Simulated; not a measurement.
# Calculated records

```xyz
2
Lattice="0.000 2.545 2.545 2.545 0.000 2.545 2.545 2.545 0.000" Properties=species:S:1:pos:R:3 pbc="T T T" subject="ZrC (model cell, started as zinc blende): phonons and vibrational spectra" method="DFT PBE, scalar-relativistic, plane waves, PAW" program="unnamed code" settings_of_one_run="cutoff 420 eV, 12×12×12 k-mesh, 4×4×4 q-mesh, fixed occupations" cost="2 runs, 4.9 min in all on 4 threads of Arm Neoverse V1, shared host (the runs of this entry)" notes="The structure was built from a prototype and need not be the compound’s stable phase. The program’s warnings: phonon interpolation lacks quadrupole term. The program warns that the interpolation holds no quadrupole term, so branches close to Γ can be off in this crystal. The starting cell was built on a prototype and not taken from a measurement, so the phase need not exist. With the macroscopic field of the longitudinal modes the top of the zone-centre spectrum lies at 598 cm⁻¹, against 512 cm⁻¹ without it. Averaged over orientations, the strongest Raman line at 532 nm and 300 K is at 512 cm⁻¹, among the modes without the field; their longitudinal partners can be Raman active too. The tensors are the static, non-resonant ones, while 532 nm light (2.33 eV) lies above the computed gap. With the field response the log warns that the k mesh is coarse for the force constants too, so the frequencies may not be converged. These are harmonic frequencies at zero temperature: anharmonic shifts, linewidths and thermal expansion are left out." space_group_within_0p01_a="F-43m" volume_per_atom="16.5 Å³" gap_on_the_k_mesh="0.490 eV" highest_optical_mode_at_the_zone_centre_no_lo_to_term="512 cm⁻¹" top_of_the_zone_centre_spectrum_with_the_field="598 cm⁻¹" lowest_optical_zone_centre_mode="512 cm⁻¹" mean_high_frequency_dielectric_constant="28.8" mean_static_dielectric_constant="39.3" largest_born_charge_third_of_the_trace="4.43 e" lowest_mode_on_the_q_mesh_acoustic_modes_at_gamma_apart="66.8 cm⁻¹" highest_frequency_on_the_path_or_at_a_solved_wavevector="650 cm⁻¹" zero_point_energy_per_atom="64.4 meV" heat_capacity_at_300_k="19.3 J/(mol atoms K)" vibrational_entropy_at_300_k="20.5 J/(mol atoms K)" debye_temperature_second_moment="736 K" imaginary_modes_on_the_4x4x4_q_mesh="none"
Zr    0.000    0.000    0.000
C     1.273    1.273    1.273
```

[Logs are printed without paths, hosts, clocks, repeated set-up lines and the standing remarks that a program may print on its own settings, such as how far it seeks lower states.]

[Hosts, paths, dates, database ids (printed as entryN), source tags and the programs' standing remarks are cut or masked in the printed files.]
